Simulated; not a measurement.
**linear Nb chain: one bond drawn out**

Wanted: the passage from contact to tunnelling in a linear Nb chain.

Main program and level: unnamed code; DFT revPBE, plane waves, PAW; relaxation of a chain's period, in the first sound run; inputs show where later runs differ.

## (1) Starting point

The cell holds 1 atom: 1 Nb. Cell: a = 7.500 Å, b = 7.500 Å, c = 3.050 Å, α = 90.0°, β = 90.0°, γ = 90.0°. Vacuum lies along a and b. The structure's axis is c.

## (2) Relaxation of atoms and period

Band widths follow the bond lengths, so the chain is relaxed first. The atoms and the third cell vector are free; the box across stays fixed as vacuum. Moments are seeded so that a magnetic state can form if it lies lower. A Fermi-Dirac smearing is set since the result may be a metal. The pressure printed is a third of the stress's trace over the whole box, vacuum included; only the stress along the axis is relaxed.

The input, input.yaml:

```yaml
crystal:
  lattice:
    - [7.5, 0.0, 0.0]
    - [0.0, 7.5, 0.0]
    - [0.0, 0.0, 3.0504]
  atoms:
    - { symbol: Nb, position: [0.5, 0.5, 0.0], spin: 2.0 }
magnetization:
  spin_polarized: true
kpoints:
  mp_grid: { grid: [1, 1, 27] }
scf:
  occupations: { method: fermi_dirac, width: 0.05 }
hamiltonian:
  xc: revpbe
relax:
  cell: { fix: [a, b, alpha, beta, gamma] }
  max_steps: 60
```

Command:

```bash
dft run input.yaml --threads 4 --pin off --max-ram 8192MiB --backend cpu --events-out ev --progress --plain --runs-dir out
```

Numbers of over 12 decimals in the logs are rounded to 6 here.

Output:

```text
Engine: dft, x86_64-unknown-linux-gnu
Pseudopotentials: kind: paw
Pseudopotential: Nb, paw, valence charge 13, recommended cutoff 420 eV (normal), Nb.paw
Functional definition: revPBE
  parameter kappa = 1.245
  parameter beta = 0.066725
  exchange = pbe_x(kappa = kappa, mu = beta*pi^2/3)
  correlation = pbe_c(beta = beta)
Crystal: 1 atoms, lattice volume = 171.585 Å³
Basis set: ecut = 420 eV, 3363 PW (Γ), exchange–correlation on 108×108×48 points (8 copies of the dense FFT grid, shifted against one another)
Bands: 12, of which v1, the nominal top of the filled ones, is band 7 counted from 1 (6 counted from 0)
Symmetry: 16 space group operations
Space group: P4/mmm (ITA 123), of the structure as read, at distance tolerance 5.6e-5 Å
Magnetic group: BNS 123.339 (UNI 999), of the structure as read, at distance tolerance 5.6e-5 Å
k-points: 14 of 27
Non-local potential: Nb, projectors of the file, l = 0: 3, l = 1: 2, l = 2: 2, l = 3: 1
PAW form: soft (Blöchl's): semilocal exchange-correlation on the pseudo side does not see the compensation charge
PAW frozen core: Nb, regenerated for the run's functional, and the local potential with it (the file was generated under x = pbe(κ = 0.804, μ = 0.219515), c = pbe(β = 0.066725))
PAW one-centre angular grid: Nb, 590 points (default); XC on 64 Gauss nodes
Initial density: superposition of atomic densities (neutral atoms: chi_scale 0, normalization atom)
Starting moments: Σ|m| = 2 μB on 1 of 1 site
Initial wavefunctions: pseudopotential atomic-orbital guess
Functional: x = revpbe(κ = 1.245, μ = 0.219515), c = pbe(β = 0.066725)
SCF iter   1: F=—  HF=-4551.867460 eV  |F-HF|=—  |Δ(HF+E_count)|=         —  Δρ=1.12e-2 (↑6.89e-3 ↓1.12e-2)  dr2=7.16e-1  dr2_m=3.18e-2  M=2.408 μB ∫|m|=2.408 μB  β_m=0.30  ethr=3.10e-3  ⟨swp⟩=5.2  Hψ=1771  notcnv=0
Mixer restart at iter 1: flushing history
preconditioner: auto → LDOS  [metal: Δε(μ)=0.030 eV  Ē_g=2.942 eV  σ=0.050 eV  W_gap=0.15  n_scr=12 (ndim 8)  ℏωp=6.3 eV  f_vac=0.568  D(μ)=5.01/eV (n_scr^D=30)]
spin=Collinear: LDOS preconditioning applied to the charge; magnetization (m = ρ↑ − ρ↓) channel mixes plain (no charge-response kernel on spin).
SCF iter   2: F=—  HF=-4551.838976 eV  |F-HF|=—  |Δ(HF+E_count)|=   2.85e-2  Δρ=8.68e-3 (↑4.95e-3 ↓8.68e-3)  dr2=3.52e-1  dr2_m=2.78e-2  M=2.523 μB ∫|m|=2.523 μB  β_m=0.64  ethr=3.10e-3  ⟨swp⟩=2.0  Hψ=680  notcnv=0  defer=5
SCF iter   3: F=—  HF=-4551.945942 eV  |F-HF|=—  |Δ(HF+E_count)|=   1.07e-1  Δρ=4.25e-3 (↑4.25e-3 ↓2.86e-3)  dr2=2.36e-2  dr2_m=1.30e-2  M=2.898 μB ∫|m|=2.898 μB  β_m=0.82  ethr=2.71e-3  ⟨swp⟩=2.6  Hψ=601  notcnv=0  defer=5
SCF iter   4: F=—  HF=-4552.196241 eV  |F-HF|=—  |Δ(HF+E_count)|=         —  Δρ=1.08e-2 (↑1.08e-2 ↓1.05e-2)  dr2=6.83e-2  dr2_m=1.58e-1  M=3.959 μB ∫|m|=3.959 μB  β_m=0.82  ethr=1.82e-4  ⟨swp⟩=2.9  Hψ=737  notcnv=0  defer=5
Mixer restart at iter 4: flushing history
SCF iter   5: F=—  HF=-4552.208720 eV  |F-HF|=—  |Δ(HF+E_count)|=   1.25e-2  Δρ=2.80e-3 (↑2.80e-3 ↓2.16e-3)  dr2=1.51e-2  dr2_m=7.73e-3  M=4.032 μB ∫|m|=4.032 μB  β_m=0.91  ethr=1.82e-4  ⟨swp⟩=2.4  Hψ=712  notcnv=0  defer=7
SCF iter   6: F=—  HF=-4552.227501 eV  |F-HF|=—  |Δ(HF+E_count)|=   1.88e-2  Δρ=9.02e-4 (↑9.02e-4 ↓4.46e-4)  dr2=1.27e-3  dr2_m=4.05e-4  M=4.041 μB ∫|m|=4.041 μB  β_m=0.88  ethr=1.16e-4  ⟨swp⟩=2.6  Hψ=718  notcnv=0  defer=11
SCF iter   7: F=—  HF=-4552.228260 eV  |F-HF|=—  |Δ(HF+E_count)|=   7.59e-4  Δρ=2.08e-4 (↑1.49e-4 ↓2.08e-4)  dr2=1.30e-4  dr2_m=3.27e-5  M=4.043 μB ∫|m|=4.043 μB  β_m=0.92  ethr=9.73e-6  ⟨swp⟩=2.0  Hψ=683  notcnv=0  defer=11
SCF iter   8: F=—  HF=-4552.228491 eV  |F-HF|=—  |Δ(HF+E_count)|=   2.31e-4  Δρ=6.85e-5 (↑4.64e-5 ↓6.85e-5)  dr2=1.98e-5  dr2_m=3.15e-6  M=4.044 μB ∫|m|=4.044 μB  β_m=0.94  ethr=1.00e-6  ⟨swp⟩=2.6  Hψ=561  notcnv=0  defer=11
SCF iter   9: F=—  HF=-4552.228523 eV  |F-HF|=—  |Δ(HF+E_count)|=   3.15e-5  Δρ=1.90e-5 (↑1.90e-5 ↓1.00e-5)  dr2=1.19e-6  dr2_m=1.75e-7  M=4.045 μB ∫|m|=4.045 μB  β_m=0.97  ethr=1.53e-7  ⟨swp⟩=2.4  Hψ=513  notcnv=0  defer=11
SCF iter  10: F=—  HF=-4552.228524 eV  |F-HF|=—  |Δ(HF+E_count)|=   1.86e-6  Δρ=8.82e-6 (↑8.82e-6 ↓2.23e-6)  dr2=6.19e-8  dr2_m=3.25e-8  M=4.045 μB ∫|m|=4.045 μB  β_m=0.99  ethr=9.13e-9  ⟨swp⟩=2.6  Hψ=508  notcnv=0  defer=11
SCF iter  11: F=—  HF=-4552.228525 eV  |F-HF|=—  |Δ(HF+E_count)|=   3.30e-7  Δρ=4.25e-6 (↑4.25e-6 ↓5.27e-7)  dr2=1.08e-8  dr2_m=7.99e-9  M=4.045 μB ∫|m|=4.045 μB  β_m=0.99  ethr=4.76e-10  ⟨swp⟩=2.3  Hψ=1103  notcnv=0
SCF iter  12: F=-4552.228525 eV  HF=-4552.228525 eV  |F-HF|=4.30e-9  |Δ(HF+E_count)|=   3.65e-8  Δρ=1.57e-6 (↑1.57e-6 ↓3.16e-7)  dr2=2.13e-9  dr2_m=1.03e-9  M=4.045 μB ∫|m|=4.045 μB  ethr=8.31e-11  ⟨swp⟩=3.6  Hψ=876  notcnv=0
SCF 1 converged in 12 iterations: F = -4552.228525 eV  dr2 = 2.13e-9
  greatest PAW one-centre occupation: 0.998 electrons in one spin orbital (limit 2), on the Nb atom at site 0 (counted from 0), in its partial waves of l = 0
relax step   1: F+E_penalty+E_count = -4552.22852484 eV  Δ(F+E_penalty+E_count) = +0.000e0 eV  max|allowed force component| = 0.000e0 eV/Å  Δτ_max = 0.0000 Å  P = -0.842 GPa  Ω = 171.585 Å³  fix = [a, b, alpha, beta, gamma]  reactions: a -0.209, b -0.209 GPa  (12 SCF iters, dr2 threshold 1.00e-7 eV, accepted)
Crystal: 1 atoms, lattice volume = 165.545 Å³
Basis set: ecut = 420 eV, 3265 PW (Γ), exchange–correlation on 108×108×48 points (8 copies of the dense FFT grid, shifted against one another)
Initial density: handed on by an earlier stage of this run
Starting moments: Σ|m| = 2 μB on 1 of 1 site; this step starts from the density that it was given
Initial wavefunctions: those handed on with the density
iter 1 solved again at ethr=1.27e-5 eV; its pass at ethr=3.10e-3 eV (dr2=1.65e-3 eV) is discarded
SCF iter   1: F=—  HF=-4552.288137 eV  |F-HF|=—  |Δ(HF+E_count)|=         —  Δρ=1.12e-3 (↑1.12e-3 ↓8.51e-4)  dr2=2.05e-3  dr2_m=1.11e-3  M=4.029 μB ∫|m|=4.029 μB  β_m=0.65  ethr=1.27e-5  ⟨swp⟩=2.7  Hψ=2577  notcnv=0
preconditioner: auto → LDOS  [metal: Δε(μ)=0.030 eV  Ē_g=3.612 eV  σ=0.050 eV  W_gap=0.15  n_scr=8 (ndim 8)  ℏωp=6.5 eV  f_vac=0.594  D(μ)=3.35/eV (n_scr^D=20)]
spin=Collinear: LDOS preconditioning applied to the charge; magnetization (m = ρ↑ − ρ↓) channel mixes plain (no charge-response kernel on spin).
SCF iter   2: F=—  HF=-4552.292033 eV  |F-HF|=—  |Δ(HF+E_count)|=   3.90e-3  Δρ=6.21e-4 (↑6.21e-4 ↓3.63e-4)  dr2=6.82e-4  dr2_m=2.62e-4  M=4.037 μB ∫|m|=4.037 μB  β_m=0.65  ethr=1.27e-5  ⟨swp⟩=2.8  Hψ=600  notcnv=0
[...]
relax step   4: F+E_penalty+E_count = -4552.70777405 eV  Δ(F+E_penalty+E_count) = -2.633e-1 eV  max|allowed force component| = 0.000e0 eV/Å  Δτ_max = 0.0000 Å  P = -1.872 GPa  Ω = 148.839 Å³  energy of the carried Pulay correction = +5.753e-4 eV  fix = [a, b, alpha, beta, gamma]  reactions: a -0.279, b -0.279 GPa  (8 SCF iters, dr2 threshold 1.00e-7 eV, accepted)
[...]
relax step   5: F+E_penalty+E_count = -4552.92929862 eV  Δ(F+E_penalty+E_count) = -2.215e-1 eV  max|allowed force component| = 0.000e0 eV/Å  Δτ_max = 0.0000 Å  P = -1.318 GPa  Ω = 140.475 Å³  energy of the carried Pulay correction = +8.013e-4 eV  fix = [a, b, alpha, beta, gamma]  reactions: a -0.304, b -0.304 GPa  (9 SCF iters, dr2 threshold 1.00e-7 eV, accepted)
[...]
relax step   6: F+E_penalty+E_count = -4553.02926354 eV  Δ(F+E_penalty+E_count) = -9.996e-2 eV  max|allowed force component| = 0.000e0 eV/Å  Δτ_max = 0.0000 Å  P = -0.413 GPa  Ω = 132.110 Å³  energy of the carried Pulay correction = +1.036e-3 eV  fix = [a, b, alpha, beta, gamma]  reactions: a -0.341, b -0.341 GPa  (33 SCF iters, dr2 threshold 1.00e-7 eV, accepted)
[...]
relax step   7: F+E_penalty+E_count = -4553.03099932 eV  Δ(F+E_penalty+E_count) = -1.736e-3 eV  max|allowed force component| = 0.000e0 eV/Å  Δτ_max = 0.0000 Å  P = -0.174 GPa  Ω = 130.443 Å³  energy of the carried Pulay correction = +1.085e-3 eV  fix = [a, b, alpha, beta, gamma]  reactions: a -0.342, b -0.342 GPa  (12 SCF iters, dr2 threshold 1.00e-7 eV, accepted)
[...]
relax step   8: F+E_penalty+E_count = -4553.03121848 eV  Δ(F+E_penalty+E_count) = -2.192e-4 eV  max|allowed force component| = 0.000e0 eV/Å  Δτ_max = 0.0000 Å  P = -0.213 GPa  Ω = 130.796 Å³  energy of the carried Pulay correction = +1.074e-3 eV  fix = [a, b, alpha, beta, gamma]  reactions: a -0.342, b -0.342 GPa  (12 SCF iters, dr2 threshold 6.52e-8 eV, accepted)
Basis set: ecut = 420 eV, 2527 PW (Γ), exchange–correlation on 108×108×32 points (8 copies of the dense FFT grid, shifted against one another)
Initial wavefunctions: pseudopotential atomic-orbital guess (no wavefunctions were taken with the density)
iter 1 solved again at ethr=1.70e-7 eV; its pass at ethr=3.10e-3 eV (dr2=2.20e-5 eV) is discarded
SCF iter   1: F=—  HF=-4553.030779 eV  |F-HF|=—  |Δ(HF+E_count)|=         —  Δρ=5.08e-5 (↑5.08e-5 ↓5.08e-5)  dr2=1.72e-6  dr2_m=5.61e-12  M=-0.000 μB ∫|m|=0.000 μB  β_m=0.65  ethr=1.70e-7  ⟨swp⟩=4.0  Hψ=3154  notcnv=0
preconditioner: auto → LDOS  [metal: Δε(μ)=0.043 eV  Ē_g=4.599 eV  σ=0.050 eV  W_gap=0.21  n_scr=8 (ndim 8)  ℏωp=7.3 eV  f_vac=0.590  D(μ)=2.49/eV (n_scr^D=12)]
spin=Collinear: LDOS preconditioning applied to the charge; magnetization (m = ρ↑ − ρ↓) channel mixes plain (no charge-response kernel on spin).
SCF iter   2: F=—  HF=-4553.030783 eV  |F-HF|=—  |Δ(HF+E_count)|=   4.03e-6  Δρ=1.89e-5 (↑1.89e-5 ↓1.89e-5)  dr2=3.38e-7  dr2_m=5.39e-12  M=-0.000 μB ∫|m|=0.000 μB  β_m=0.61  ethr=1.32e-8  ⟨swp⟩=2.3  Hψ=480  notcnv=0
SCF iter   3: F=—  HF=-4553.030783 eV  |F-HF|=—  |Δ(HF+E_count)|=   5.11e-7  Δρ=3.53e-6 (↑3.53e-6 ↓3.52e-6)  dr2=2.28e-8  dr2_m=2.25e-12  M=-0.000 μB ∫|m|=0.000 μB  β_m=0.67  ethr=2.60e-9  ⟨swp⟩=2.4  Hψ=514  notcnv=0
SCF iter   4: F=—  HF=-4553.030784 eV  |F-HF|=—  |Δ(HF+E_count)|=   9.53e-8  Δρ=1.48e-6 (↑1.47e-6 ↓1.48e-6)  dr2=6.18e-9  dr2_m=1.59e-12  M=-0.000 μB ∫|m|=0.000 μB  β_m=0.76  ethr=1.75e-10  ⟨swp⟩=3.0  Hψ=526  notcnv=0
SCF iter   5: F=—  HF=-4553.030784 eV  |F-HF|=—  |Δ(HF+E_count)|=   5.54e-9  Δρ=7.26e-7 (↑7.17e-7 ↓7.26e-7)  dr2=1.90e-9  dr2_m=8.39e-13  M=-0.000 μB ∫|m|=0.000 μB  β_m=0.77  ethr=4.75e-11  ⟨swp⟩=1.9  Hψ=390  notcnv=0
SCF iter   6: F=—  HF=-4553.030784 eV  |F-HF|=—  |Δ(HF+E_count)|=  9.28e-10  Δρ=2.15e-7 (↑2.13e-7 ↓2.15e-7)  dr2=6.43e-11  dr2_m=5.05e-13  M=-0.000 μB ∫|m|=0.000 μB  β_m=0.76  ethr=1.46e-11  ⟨swp⟩=2.0  Hψ=406  notcnv=0
SCF iter   7: F=—  HF=-4553.030784 eV  |F-HF|=—  |Δ(HF+E_count)|=   6.23e-8  Δρ=4.80e-8 (↑4.16e-8 ↓4.80e-8)  dr2=5.66e-12  dr2_m=3.42e-13  M=-0.000 μB ∫|m|=0.000 μB  β_m=0.88  ethr=1.00e-12  ⟨swp⟩=2.1  Hψ=416  notcnv=0
SCF iter   8: F=-4553.030784 eV  HF=-4553.030784 eV  |F-HF|=9.09e-13  |Δ(HF+E_count)|=  2.27e-11  Δρ=2.03e-8 (↑1.88e-8 ↓2.03e-8)  dr2=1.11e-12  dr2_m=1.32e-13  M=-0.000 μB ∫|m|=0.000 μB  ethr=1.00e-12  ⟨swp⟩=4.1  Hψ=1235  notcnv=0
the starting moments were not kept: the SCF closed with an absolute magnetisation of 7.5e-6 μB, where they sum to 2 μB in size (1 site). That is at most 0.1 of that sum.
SCF 9 converged in 8 iterations: F = -4553.030784 eV  dr2 = 1.11e-12
relax step   9: F+E_penalty+E_count = -4553.03078352 eV  Δ(F+E_penalty+E_count) = +4.350e-4 eV  max|allowed force component| = 0.000e0 eV/Å  Δτ_max = 0.0000 Å  P = -0.215 GPa  Ω = 130.796 Å³  fix = [a, b, alpha, beta, gamma]  reactions: a -0.342, b -0.342 GPa  stress off target by 4.07e-2 GPa on what of the cell is left free  SCF on the basis re-selected at this cell (its energy is not comparable with the rows above)  (8 SCF iters)
basis re-selected at this cell: Δ(F+E_penalty+E_count) = +4.350e-4 eV, ΔP = -0.002 GPa vs the last step (what re-selecting the basis moved, of the pressure what is left beyond the Pulay correction that the steps carried, after the strain that the cell walked since its last selection, with what the two solves' SCF thresholds leave and, on support functions, any second-order correction that the steps lacked; it is no measure of the basis error at this ecutwfc). The dense FFT grid was sized anew with the basis: this SCF ran on 54×54×16 points, the steps before it on 54×54×24, so part of this shift can come from that change (see relax.cell in the input reference). [rest of the remark cut]
SCF converged after 8 iterations
Magnetization: -0.0000 μB (6.5000 up, 6.5000 down)
Absolute magnetization: 0.0000 μB (∫|ρ↑−ρ↓|, with the PAW one-centre terms)
Spin contamination: 0.0000 ħ² per cell (⟨S²⟩ above its minimum at these occupations)
Per-site moments (μB) at R_I (Å): [(-3.9205481686895714e-6, 0.959167)]
Free energy (F): -4553.030784 eV
Harris-Foulkes:  -4553.030784 eV  (|F-HF|=9.09e-13)
Internal energy: -4553.010730 eV  (E = F + TS)
E sigma→0 (E₀):  -4553.020757 eV
Entropy (-TS):   -0.020054 eV (-20.054 meV/atom)
Fermi energy:    -0.923460 eV
--- Per-component energies (eV) ---
  E_band       = -313.025948
  E_kinetic    = 394.020478
  E_local      = -2590.189547  (includes V_loc(G=0)·N_el)
  E_nonlocal   = 124.612946
  E_hartree    = 1037.695930
  E_xc         = -172.106061
  E_vxc        = -207.886074  (∫ρ·V_xc dr)
  E_paw        = -3079.698382  (= ΣΔE_a)
  E_vpaw       = -108.975592  (= ΣTr[D̂ρ^β])
  E_aug_tail   = 0.000007  (compensation charges beyond the density's cutoff)
  E_ewald      = -267.284208
  E_core_change = -0.061892  (= ΣΔE_core)
  E_smearing   = -0.020054  (= −TS)
  E_closure    = -0.000000  (closes the sum)
  Σ components = -4553.030784   (vs F -4553.030784, Δ=0.00e0)
--- Forces (eV/Å), atoms counted from 1 ---
  atom   1  Nb     0.00000000     0.00000000     0.00000000
  max |Σ_I F_I| component: 1.01e-28 eV/Å
--- Stress (GPa, compression-positive) ---
       -0.342313       0.000000       0.000000
        0.000000      -0.342313       0.000000
        0.000000       0.000000       0.040721
  P = ⅓ Tr σ = -0.2146 GPa (-2.146 kbar)
--- Relaxed structure (8 steps of the walk, 8 accepted, 1 SCFs on fresh bases) ---
  F+E_penalty+E_count = -4553.03078352 eV   max|allowed force component| = 0.000e0 eV/Å   (the final SCF, on the basis selected at the relaxed cell)
  cell:  # Å, volume = 130.7956 Å³
    - [7.5, 0.0, 0.0]
    - [0.0, 7.5, 0.0]
    - [0.0, 0.0, 2.325254]
  atoms:
    - { symbol: Nb, position: [0.5, 0.5, 0.0] }
```

Wall time 7.1 s (4 threads of Intel Xeon 6975P-C (Granite Rapids), shared host); peak memory 0.51 GiB.

Relaxation path:

```csv
step,energy less that of the first step (eV),largest force component (eV/Å),pressure (GPa),volume (Å³)
1,0.0000,0.0000,-0.84,171.58
2,-0.0640,0.0000,-0.55,165.55
3,-0.2159,0.0000,-1.67,157.20
4,-0.4792,0.0000,-1.87,148.84
5,-0.7008,0.0000,-1.32,140.47
6,-0.8007,0.0000,-0.41,132.11
7,-0.8025,0.0000,-0.17,130.44
8,-0.8027,0.0000,-0.21,130.80
9*,-0.8023,0.0000,-0.21,130.80
```

Relaxation steps marked * repeat the geometry before them on a plane-wave basis chosen anew for their cell, so energy and pressure can jump there.

```csv
cell as run,before,after,change
c (Å),3.050,2.325,-23.8 %
```

Final coordinates:

```
Nb
1.0
     7.50000    0.00000    0.00000
     0.00000    7.50000    0.00000
     0.00000    0.00000    2.32525
Nb
1
Direct
  0.50000 0.50000 0.00000
```

Numbers from this step:

```
energy at zero smearing    : -4553.0208 eV
cell length along the wire : 2.325 Å
```

The cell's length comes to 2.325 Å with no moment. That is -24 % against the start, more than a small adjustment.

The cell shrank by 23.8 % in its periodic edges.

## (3) The wire at its relaxed period

This step: DFT revPBE, plane waves, PAW; channels and complex bands of a perfect chain.

At the relaxed period the Bloch states of the perfect chain are found at each energy: those that move forward count the open channels, and those that decay describe how a disturbance dies away inside the wire itself. An energy step of 0.035 eV is under the 0.039 eV that the program asks for its thermal average at 300 K.

input.yaml, the sections that differ from step 2:

```yaml
crystal:
  lattice:
    - [7.5, 0.0, 0.0]
    - [0.0, 7.5, 0.0]
    - [0.0, 0.0, 2.3252542229]
  atoms:
    - { symbol: Nb, position: [0.5, 0.5, 0.0] }
kpoints:
  mp_grid: { grid: [1, 1, 35] }
output:
  transmission:
    e_range: [-2, 2]
    de: 0.035
    kmesh: [1, 1]
    reduced_basis: true
    leads: [[0, 0]]
# scf, hamiltonian: as in step 2
# magnetization: removed
# relax: removed
```

Output:

```text
[...]
Crystal: 1 atoms, lattice volume = 130.796 Å³
Basis set: ecut = 420 eV, 2527 PW (Γ)
Bands: 11, of which v1, the nominal top of the filled ones, is band 7 counted from 1 (6 counted from 0)
Symmetry: 16 space group operations
[...]
k-points: 18 of 35
[...]
SCF iter   1: F=—  HF=-4553.051395 eV  |F-HF|=—  |Δ(HF+E_count)|=         —  Δρ=7.26e-3  dr2=8.85e-2  ethr=1.77e-3  ⟨swp⟩=6.0  Hψ=1253  notcnv=0
[...]
SCF iter   7: F=-4553.037734 eV  HF=-4553.037734 eV  |F-HF|=1.40e-9  |Δ(HF+E_count)|=   9.33e-8  Δρ=2.28e-6  dr2=1.11e-8  ethr=7.69e-10  ⟨swp⟩=4.9  Hψ=779  notcnv=0
SCF 1 converged in 7 iterations: F = -4553.037734 eV  dr2 = 1.11e-8
[...]
transmission: 3 of 18 steps passed
transmission: 6 of 18 steps passed
[...]
transmission: 18 of 18 steps passed
SCF converged after 7 iterations
Free energy (F): -4553.037734 eV
[...]
Internal energy: -4553.020059 eV  (E = F + TS)
E sigma→0 (E₀):  -4553.028897 eV
Entropy (-TS):   -0.017675 eV (-17.675 meV/atom)
Fermi energy:    -0.927365 eV
[...]
--- Band table (eV; the first three rows and the last of 18) ---
  k-point 0: bands = [... 3 lower, -29.5942, -4.1457, -2.3822, -1.3614, -1.3137, 1.1090, 1.1090, 3.1603]
  k-point 1: bands = [... 3 lower, -29.6363, -4.0629, -2.3615, -1.3465, -1.2990, 1.0967, 1.0967, 3.1825]
  k-point 2: bands = [... 3 lower, -29.7601, -3.8172, -2.2994, -1.3020, -1.2552, 1.0530, 1.0530, 3.2493]
  k-point 17: bands = [... 3 lower, -31.5201, -3.5909, -3.5909, 1.0528, 1.0605, 2.3615, 4.7181, 8.0873]
--- Transmission ---
  basis      : 497 plane waves across, 3 finite elements along
  points     : 1, standing for a mesh of 1 x 1
  filling    : by the input's occupations and mesh, since the crystals that have channels conduct as metals do. If one of these is a semiconductor, that mesh has misplaced its level
  energies   : 115 from -2.000000 to 1.990000 eV about the Fermi level, 0.035000 eV apart; the leads are filled to 0.000000 eV, and channels, transmission and decay are at -0.005000 eV
  crystal 0  : Nb1, at the sites [0, 0], period 2.3253 Å: whole cells are its period
    offset         : up to 0.0000 Å between an atom of the period and one for which it stands
    filled         : 20.3 meV over the level at which it is neutral
    channels       : 6.000000e0 a spin
    conductance    : 8.2646e14 S/m² at 300 K; may be off by some 0.0 % by where its bands' edges are placed, 0.0 % from the distance to neutral
```

The job ended after 4.5 s (4 threads; peak memory 0.53 GiB).

This step gave:

- energy at zero smearing: -4553.0289 eV
- channels at the energy nearest the Fermi level, one spin: 6
- conductance of the lead as this run defines it: 6.000 G₀
- band gap: 0 eV

The open channels of the lead, one spin by energy, zero at the Fermi level:

```csv
energy (eV),"open channels of the lead, one spin"
-2.00,3
-1.90,3
-1.79,3
-1.69,3
-1.58,3
-1.48,3
-1.37,4
-1.23,4
-1.12,4
-1.02,4
-0.92,4
-0.81,4
-0.70,4
-0.60,4
-0.49,4
-0.39,5
-0.28,6
-0.18,6
-0.07,6
-0.01,6
0.07,6
0.17,6
0.28,6
0.38,6
0.48,6
0.59,6
0.69,6
0.80,6
0.91,6
1.01,6
1.11,6
1.22,6
1.36,6
1.47,6
1.57,6
1.68,6
1.78,6
1.89,6
1.99,5
```

The slowest values at each energy, most degenerate partners merged, listed up to 1.5 1/Å. Im kz of the slowest decaying states against energy, zero at the Fermi level:

```csv
energy (eV),decay 1 (Å⁻¹),decay 2 (Å⁻¹),decay 3 (Å⁻¹),decay 4 (Å⁻¹)
-2.000,0.395,0.758,0.774,1.17
-1.790,0.310,0.708,0.725,1.14
-1.615,0.214,0.664,0.681,1.12
-1.405,0.605,0.624,1.10,1.21
-1.195,0.538,0.559,1.07,1.19
-0.985,0.461,0.483,1.04,1.17
-0.810,0.383,0.409,1.02,1.15
-0.600,0.256,0.292,0.990,1.12
-0.390,0.0387,0.960,1.10,1.25
-0.215,0.934,1.07,1.23,1.38
-0.005,0.902,1.05,1.21,1.36
0.205,0.869,1.02,1.18,1.34
0.415,0.833,0.992,1.16,1.32
0.590,0.803,0.968,1.14,1.30
0.800,0.763,0.939,1.11,1.28
1.010,0.721,0.908,1.08,1.26
1.185,0.684,0.882,1.06,1.24
1.395,0.633,0.850,1.03,1.22
1.605,0.576,0.816,1.00,1.19
1.815,0.504,0.781,0.972,1.17
```

By hand: the program gives 8.2646 × 10^14 S/m² over the cell's cross-section of 56.25 Å² = 5.625 × 10^-19 m², so one cell conducts 4.649 × 10^-4 S. Divided by G0 = 2e²/h = 7.748 × 10^-5 S this is 6.00 G0, a resistance of 2.15 kΩ.

At the computed energy nearest the Fermi level there are 6 channels a spin, and the thermal average gives 6.00 G₀.

(Part 1 of 3 ends here.)

[Logs are printed without paths, hosts, clocks, repeated set-up lines and the standing remarks that a program may print on its own settings, such as how far it seeks lower states.]

[Hosts, paths, dates, database ids (printed as entryN), source tags and the programs' standing remarks are cut or masked in the printed files.]
